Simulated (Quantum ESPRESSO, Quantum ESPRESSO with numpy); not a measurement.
# Carriers in GaAs (4H polytype, cell built by hand)

Aim: where do the bands of GaAs (4H polytype, cell built by hand) have their extrema, how heavy are electrons and holes, and what Seebeck coefficient follows?

Main program and level: Quantum ESPRESSO 7.5; DFT PBEsol, scalar-relativistic, plane waves, GBRV ultrasoft pseudopotentials.

This is a report of a sequence of runs, with most program output left out.

### 1. Starting point

It takes space group P6_3mc (No. 186, hexagonal). The conventional cell has a = 3.998 Å, b = 3.998 Å, c = 13.057 Å, α = 90.00°, β = 90.00°, γ = 120.00°. Nearest to Ga lie 4 As at 2.45 Å. Nearest to As lie 4 Ga at 2.45 Å. As has 4 Ga at 2.45 Å nearest. Farther neighbours are not listed.

### 2. A first look on a coarse mesh

A coarse mesh with broad smearing shows cheaply whether there is a gap and how far the cell is from rest. The later settings follow from it.

The input, probe.in:

```
 &control
    calculation='scf',
    prefix='x',
    outdir='./tmp',
    pseudo_dir='./pseudo',
    tprnfor=.true.,
    tstress=.true.,
    verbosity='high',
 /
 &system
    ibrav=0,
    nat=8,
    ntyp=2,
    ecutwfc=45.0,
    ecutrho=270.0,
    occupations='smearing',
    smearing='gaussian',
    degauss=0.01,
 /
 &electrons
    conv_thr=1.0d-07,
    mixing_beta=0.7,
    electron_maxstep=100,
 /
ATOMIC_SPECIES
 Ga     69.7230  Ga.upf
 As     74.9216  As.upf
CELL_PARAMETERS angstrom
     3.998000000    0.000000000    0.000000000
    -1.999000000    3.462370000    0.000000000
     0.000000000    0.000000000   13.057413000
ATOMIC_POSITIONS crystal
 Ga     0.666667000   0.333333000   0.000000000
 Ga     0.000000000   0.000000000   0.250000000
 Ga     0.333333000   0.666667000   0.500000000
 Ga     0.000000000   0.000000000   0.750000000
 As     0.666667000   0.333333000   0.187500000
 As     0.000000000   0.000000000   0.437500000
 As     0.333333000   0.666667000   0.687500000
 As     0.000000000   0.000000000   0.937500000
K_POINTS automatic
 6 6 2 0 0 0
```

Run with:

```
> OMP_NUM_THREADS=1 mpirun -n 4 pw.x -nk 4 -in probe.in > probe.out
```

It took 43 s on 4 MPI ranks of Arm Neoverse V2, shared host; peak memory 0.22 GiB.

Numbers from this step:

| Quantity | Value |
| --- | --- |
| free energy | -24763.4310 eV |
| energy per atom | -3095.4289 eV |
| volume per atom | 22.59 Å³ |
| pressure | -0.27 GPa |
| gap on the ground-state mesh | 0.4651 eV |

Force by atom:

```csv
atom,x (eV/Å),y (eV/Å),z (eV/Å),size
Ga1,0.0000,0.0000,-0.0580,0.0580
Ga2,0.0000,0.0000,0.0407,0.0407
Ga3,0.0000,0.0000,-0.0580,0.0580
Ga4,0.0000,0.0000,0.0407,0.0407
As5,0.0000,0.0000,0.0793,0.0793
As6,0.0000,0.0000,-0.0620,0.0620
As7,0.0000,0.0000,0.0793,0.0793
As8,0.0000,0.0000,-0.0620,0.0620
```

The cell starts near rest (-0.3 GPa), and the mesh shows a gap of 0.47 eV.

### 3. Relaxation

Gaps and masses hang on the geometry, which is therefore relaxed at this level first.

relax.in, as its differences from probe.in of step 2:

```diff
@@ -1,3 +1,3 @@
  &control
-    calculation='scf',
+    calculation='vc-relax',
     prefix='x',
@@ -7,3 +7,5 @@
     tstress=.true.,
-    verbosity='high',
+    forc_conv_thr=2.0d-05,
+    etot_conv_thr=1.0d-07,
+    nstep=40,
  /
@@ -15,10 +17,14 @@
     ecutrho=270.0,
-    occupations='smearing',
-    smearing='gaussian',
-    degauss=0.01,
+    occupations='fixed',
+    nbnd=50,
  /
  &electrons
-    conv_thr=1.0d-07,
+    conv_thr=1.0d-11,
     mixing_beta=0.7,
     electron_maxstep=100,
+ /
+ &ions
+ /
+ &cell
+    press_conv_thr=0.1,
  /
@@ -41,2 +47,2 @@
 K_POINTS automatic
- 6 6 2 0 0 0
+ 9 9 4 0 0 0
```

Run with:

```
> OMP_NUM_THREADS=1 mpirun -n 4 pw.x -nk 4 -in relax.in > relax.out
```

The job ended after 13 min (4 MPI ranks; peak memory 0.25 GiB; 52 min of CPU time).

Relaxation path:

```csv
step,energy less that of the first step (eV),largest force (eV/Å),volume (Å³)
1,0.0000,0.0837,180.75
2,-0.0010,0.0548,180.78
3,-0.0018,0.0312,180.81
4,-0.0020,0.0180,180.83
5,-0.0020,0.0162,180.83
6,-0.0021,0.0061,180.82
7,-0.0021,0.0048,180.81
8,-0.0021,0.0016,180.81
9,-0.0021,0.0006,180.81
10,-0.0021,0.0004,180.81
11,-0.0024,0.0004,180.81
```

```csv
"conventional cell, symmetrised",before,after,change
a (Å),3.998,3.992,-0.1 %
b (Å),3.998,3.992,-0.1 %
c (Å),13.057,13.099,+0.3 %
volume (Å³/atom),22.59,22.60,+0.0 %
```

Numbers from this step:

| Property | Result |
| --- | --- |
| free energy | -24763.4835 eV |
| energy per atom | -3095.4354 eV |
| volume per atom | 22.60 Å³ |
| pressure | 1.00e-3 GPa |
| gap on the ground-state mesh | 0.4520 eV |

The relaxation ends with a largest force of 3.6e-4 eV/Å.

### 4. Ground state

The self-consistent density of the unstrained cell, on which its band runs build.

The input, scf.in:

```
 &control
    calculation='scf',
    prefix='x',
    outdir='./tmp',
    pseudo_dir='./pseudo',
    tprnfor=.true.,
    tstress=.true.,
 /
 &system
    ibrav=0,
    nat=8,
    ntyp=2,
    ecutwfc=45.0,
    ecutrho=270.0,
    occupations='fixed',
    nbnd=50,
 /
 &electrons
    conv_thr=1.0d-12,
    mixing_beta=0.7,
    electron_maxstep=100,
 /
ATOMIC_SPECIES
 Ga     69.7230  Ga.upf
 As     74.9216  As.upf
CELL_PARAMETERS angstrom
     3.992317418    0.000000000    0.000000000
    -1.996158709    3.457448304    0.000000000
     0.000000000    0.000000000   13.099255631
ATOMIC_POSITIONS crystal
 Ga     0.666666667   0.333333333  -0.000123255
 Ga     0.000000000   0.000000000   0.250368500
 Ga     0.333333333   0.666666667   0.499876745
 Ga     0.000000000   0.000000000   0.750368500
 As     0.666666667   0.333333333   0.187761857
 As     0.000000000   0.000000000   0.436992898
 As     0.333333333   0.666666667   0.687761857
 As     0.000000000   0.000000000   0.936992898
K_POINTS automatic
 9 9 4 0 0 0
```

Run with:

```
> OMP_NUM_THREADS=1 mpirun -n 4 pw.x -nk 4 -in scf.in > scf.out
```

The job ended after 2.1 min (4 MPI ranks; peak memory 0.22 GiB).

Numbers from this step:

| Property | Result |
| --- | --- |
| free energy | -24763.4836 eV |

At this level the gap is 0.45 eV on the k-mesh of the self-consistent run, which can miss the band edges.

### 5. Band mesh and path

Transport needs the bands over the whole zone. They are solved at fixed density on 18×18×4 points, with empty bands.

nscf.in, as its differences from scf.in of step 4:

```diff
@@ -1,3 +1,4 @@
  &control
-    calculation='scf',
+  verbosity = 'high'
+    calculation='nscf',
     prefix='x',
@@ -5,6 +6,5 @@
     pseudo_dir='./pseudo',
-    tprnfor=.true.,
-    tstress=.true.,
  /
  &system
+  nbnd = 62
     ibrav=0,
@@ -15,5 +15,6 @@
     occupations='fixed',
-    nbnd=50,
  /
  &electrons
+  diago_full_acc = .true.
+  diago_thr_init = 1.0d-9
     conv_thr=1.0d-12,
@@ -39,2 +40,2 @@
 K_POINTS automatic
- 9 9 4 0 0 0
+ 18 18 4 0 0 0
```

Run with:

```
> OMP_NUM_THREADS=1 mpirun -n 4 pw.x -nk 4 -in nscf.in > nscf.out
```

The job ended after 3.4 min (4 MPI ranks; peak memory 0.13 GiB; 14 min of CPU time).

Numbers from this step:

* gap on the band mesh: 0.452 eV

### 6. Bands along a path

The levels are followed along a path through the zone.

A path through the symmetry points, for the eye.

bands.in, as its differences from nscf.in of step 5:

```diff
@@ -2,3 +2,3 @@
   verbosity = 'high'
-    calculation='nscf',
+    calculation='bands',
     prefix='x',
@@ -39,3 +39,12 @@
  As     0.000000000   0.000000000   0.936992898
-K_POINTS automatic
- 18 18 4 0 0 0
+K_POINTS crystal
+ 75
+   0.000000000  0.000000000  0.000000000 1
+   0.062500000  0.000000000  0.000000000 1
+   0.125000000  0.000000000  0.000000000 1
+   0.187500000  0.000000000  0.000000000 1
+   0.250000000  0.000000000  0.000000000 1
+   0.312500000  0.000000000  0.000000000 1
+   0.375000000  0.000000000  0.000000000 1
+   0.437500000  0.000000000  0.000000000 1
+      [... 67 more points cut here ...]
```

Run with:

```
> OMP_NUM_THREADS=1 mpirun -n 4 pw.x -nk 4 -in bands.in > bands.out
```

Elapsed: 2.5 min, on 4 MPI ranks; peak memory 0.13 GiB; 9.9 min of CPU time.

Electronic bands along the path, in eV, zero at the Fermi or highest occupied level of the dense run; v1 is the highest filled band, c1 the lowest empty one:

```csv
point,v4,v3,v2,v1,c1,c2,c3,c4
Γ,-0.67,-0.09,0.00,0.00,0.45,0.78,1.24,1.55
halfway,-1.51,-1.51,-0.93,-0.66,1.73,1.88,2.15,2.72
M,-2.08,-2.08,-1.54,-1.19,0.97,1.09,1.34,2.12
halfway,-2.48,-2.41,-1.84,-1.78,1.69,1.98,2.91,3.59
K,-3.08,-2.34,-2.34,-1.72,2.09,2.87,2.87,3.26
halfway,-2.24,-1.95,-1.49,-0.97,2.63,2.77,2.92,3.23
Γ,-0.67,-0.09,0.00,0.00,0.45,0.78,1.24,1.55
halfway,-0.46,-0.46,-0.07,-0.07,0.82,1.11,1.15,1.66
A,-0.24,-0.24,-0.24,-0.24,0.94,0.94,1.65,1.65
halfway,-1.28,-1.28,-0.95,-0.95,1.58,1.58,2.42,2.42
L,-2.21,-2.21,-1.50,-1.50,1.39,1.39,1.95,1.95
halfway,-2.67,-2.67,-1.82,-1.82,2.41,2.41,2.71,2.71
H,-2.46,-2.46,-2.13,-2.13,2.09,2.09,3.31,3.31
halfway,-1.83,-1.83,-1.12,-1.12,2.23,2.23,3.30,3.30
A,-0.24,-0.24,-0.24,-0.24,0.94,0.94,1.65,1.65
jump to L,-2.21,-2.21,-1.50,-1.50,1.39,1.39,1.95,1.95
halfway,-2.22,-1.80,-1.79,-1.27,1.23,1.28,1.46,2.02
M,-2.08,-2.08,-1.54,-1.19,0.97,1.09,1.34,2.12
jump to H,-2.46,-2.46,-2.13,-2.13,2.09,2.09,3.31,3.31
halfway,-2.90,-2.23,-2.23,-1.96,2.35,2.35,2.45,4.03
K,-3.08,-2.34,-2.34,-1.72,2.09,2.87,2.87,3.26
```

On this path the gap is direct, 0.45 eV, with the valence top at Γ and the conduction bottom at Γ.

### 7. Effective masses

Central differences along 13 directions give the curvature at each extremum. Two step lengths are used, which the caption names.

bands.in: that of step 6 with these lines changed.

```diff
@@ -40,11 +40,11 @@
 K_POINTS crystal
- 75
+ 159
    0.000000000  0.000000000  0.000000000 1
-   0.062500000  0.000000000  0.000000000 1
-   0.125000000  0.000000000  0.000000000 1
-   0.187500000  0.000000000  0.000000000 1
-   0.250000000  0.000000000  0.000000000 1
-   0.312500000  0.000000000  0.000000000 1
-   0.375000000  0.000000000  0.000000000 1
-   0.437500000  0.000000000  0.000000000 1
-      [... 67 more points cut here ...]
+   0.005083176 -0.002541588  0.000000000 1
+   0.000000000  0.004402160  0.000000000 1
+   0.000000000  0.000000000  0.016678490 1
+   0.003594349  0.001315623  0.000000000 1
+   0.003594349 -0.004909971  0.000000000 1
+   0.003594349 -0.001797174  0.011793474 1
+   0.003594349 -0.001797174 -0.011793474 1
+      [... 151 more points cut here ...]
```

It took 4.9 min on 4 MPI ranks; peak memory 0.13 GiB.

This step gave:

```yaml
gap: 0.452 eV
least_direct_gap_at_the_extrema: 0.452 eV
```

Principal masses from central differences at 0.008 and 0.03 1/Å; none where several bands meet, where no mass tensor could be fitted or where the gap at the point is too small for a parabola; 0.04 and 0.08 1/Å away from Γ, extrapolated to zero step, since the plane-wave count jumps with k. Band extrema:

```csv
band,point,k1,k2,k3,valleys in the zone,degeneracy,E - E_VBM (eV),direct gap there (eV),m1 (m_e),m2 (m_e),m3 (m_e),DOS mass of one valley (m_e),conductivity mass (m_e),non-parabolicity (1/eV)
conduction,Γ,0,0,0,1,1,0.452,0.452,0.0281,0.0281,0.029,0.0284,0.0284,2
conduction,M,0,-0.5,0,3,1,0.9739,2.164,0.129,0.154,0.705,0.241,0.191,-
valence,Γ,0,0,0,1,2,0,0.452,-,-,-,-,-,-
```

Cartesian directions of the cell. Directional masses, by row:

```csv
band,point,branch from the edge,offset from the edge (eV),m along 100 (m_e),m along 010 (m_e),m along 001 (m_e),m along 110 (m_e),m along 101 (m_e),m along 011 (m_e),m along 111 (m_e)
conduction,Γ,1,0,0.0281,0.0281,0.029,0.0281,0.0285,0.0285,0.0284
conduction,M,1,0,0.129,0.686,0.152,0.217,0.14,0.257,0.191
conduction,M,2,0.1166,0.218,0.802,0.228,0.342,0.223,0.341,0.293
valence,Γ,1,0,0.919,0.947,0.807,0.933,0.864,0.87,0.888
valence,Γ,2,0,0.0274,0.0274,0.807,0.0274,0.0551,0.0551,0.0415
valence,Γ,3,0.0941,0.483,0.483,0.0269,0.483,0.0492,0.0492,0.0693
```

Band alignment, in eV, zero at the valence-band maximum:

```csv
,energy (eV)
conduction Γ,0.45
conduction M,0.97
conduction M,1.09
valence Γ,0.00
valence Γ,0.00
valence Γ,-0.09
```

The refined gap is 0.452 eV, within a few meV of the value on the ground-state mesh.

### 8. Boltzmann transport at constant relaxation time

The bands are interpolated by star functions and summed on a fine mesh. With rigid bands and one relaxation time τ, the Seebeck coefficient is free of τ and the conductivities scale with it.

This step: DFT PBEsol, scalar-relativistic, plane waves, GBRV ultrasoft pseudopotentials (Quantum ESPRESSO with numpy post-processing).

Numbers from this step:

| Item | Value |
| --- | --- |
| hole density-of-states mass at 300 K | 1.12 m_e, all valleys |
| electron density-of-states mass at 300 K | 0.055 m_e, all valleys; rough where light |
| gap used | 0.452 eV |

[end of part 1 of 2]

[Launcher and loader lines and one remark on files are left out of these logs.]

[Logs are printed without paths, hosts, clocks, repeated set-up lines and the standing remarks that a program may print on its own settings, such as how far it seeks lower states.]

[Hosts, paths, dates, database ids (printed as entryN), source tags and the programs' standing remarks are cut or masked in the printed files.]
